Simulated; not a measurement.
```json
{"subject": "Simulated STM of V2NO2 MXene, 2 layers, AA", "lattice_ang": [[2.9153, -0.0, -0.0], [-1.4576, 2.5247, -0.0], [0.0, 0.0, 28.1678]], "atoms": [["O", 0.3333, 0.6667, 0.3018], ["V", 0.6667, 0.3333, 0.3343], ["N", 0.0, 0.0, 0.3783], ["V", 0.3333, 0.6667, 0.4224], ["O", 0.6667, 0.3333, 0.4548], ["O", 0.3333, 0.6667, 0.5452], ["V", 0.6667, 0.3333, 0.5776], ["N", 1.0, 1.0, 0.6217], ["V", 0.3333, 0.6667, 0.6657], ["O", 0.6667, 0.3333, 0.6982]], "method": "plane-wave DFT, r2SCAN-D4, built-in PAW; Tersoff-Hamann images (and 1 further level or step)", "program": "unnamed code", "settings_of_one_run": "cutoff 500 eV, 24×24×1 k-mesh, Fermi-Dirac occupations, smearing width 0.05 eV, collinear spin, surface V2NO2 MXene, 2 layers, AA, biases (-0.8, -2, -3, 0.8, 2, 3) V, heights (3, 4.5) Å, starting moments 0 -1.03 -0 1.03 -0 -0 1.03 -0 -1.03 0 μB", "cost": "4 runs, 13 min in all on 4 threads of Arm Neoverse V2, shared host (the runs of this entry)", "notes": "The run is spin-polarised, with a total moment of 0.00 μB a cell (absolute 5.62). The program’s warnings: stability check not made and xc potential rough in thin density. The MXene’s terminations sit over the metal atoms of its far layer; the site over carbon or nitrogen, which some compounds prefer, was not run.", "results": {"work_function": "6.18 eV", "filled_states_sample_bias_minus_0p8_v_setpoint_the_mean_density_at_3_a": "corrugation 0.20 Å, highest over O", "filled_states_sample_bias_minus_0p8_v_setpoint_the_mean_density_at_4p5_a": "corrugation 0.076 Å, highest over O", "filled_states_sample_bias_minus_2_v_setpoint_the_mean_density_at_3_a": "corrugation 0.21 Å, highest over O", "filled_states_sample_bias_minus_2_v_setpoint_the_mean_density_at_4p5_a": "corrugation 0.075 Å, highest over O", "filled_states_sample_bias_minus_3_v_setpoint_the_mean_density_at_3_a": "corrugation 0.17 Å, highest over O", "filled_states_sample_bias_minus_3_v_setpoint_the_mean_density_at_4p5_a": "corrugation 0.048 Å, highest over O", "empty_states_sample_bias_plus_0p8_v_setpoint_the_mean_density_at_3_a": "corrugation 0.23 Å, highest over O", "empty_states_sample_bias_plus_0p8_v_setpoint_the_mean_density_at_4p5_a": "corrugation 0.044 Å, highest over O", "empty_states_sample_bias_plus_2_v_setpoint_the_mean_density_at_3_a": "corrugation 0.16 Å, highest over O", "empty_states_sample_bias_plus_2_v_setpoint_the_mean_density_at_4p5_a": "corrugation 0.033 Å, highest over O", "empty_states_sample_bias_plus_3_v_setpoint_the_mean_density_at_3_a": "corrugation 0.13 Å, highest over O", "empty_states_sample_bias_plus_3_v_setpoint_the_mean_density_at_4p5_a": "corrugation 0.021 Å, highest over O"}}
```

[Logs are printed without paths, hosts, clocks, repeated set-up lines and the standing remarks that a program may print on its own settings, such as how far it seeks lower states.]

[Hosts, paths, dates, database ids (printed as entryN), source tags and the programs' standing remarks are cut or masked in the printed files.]
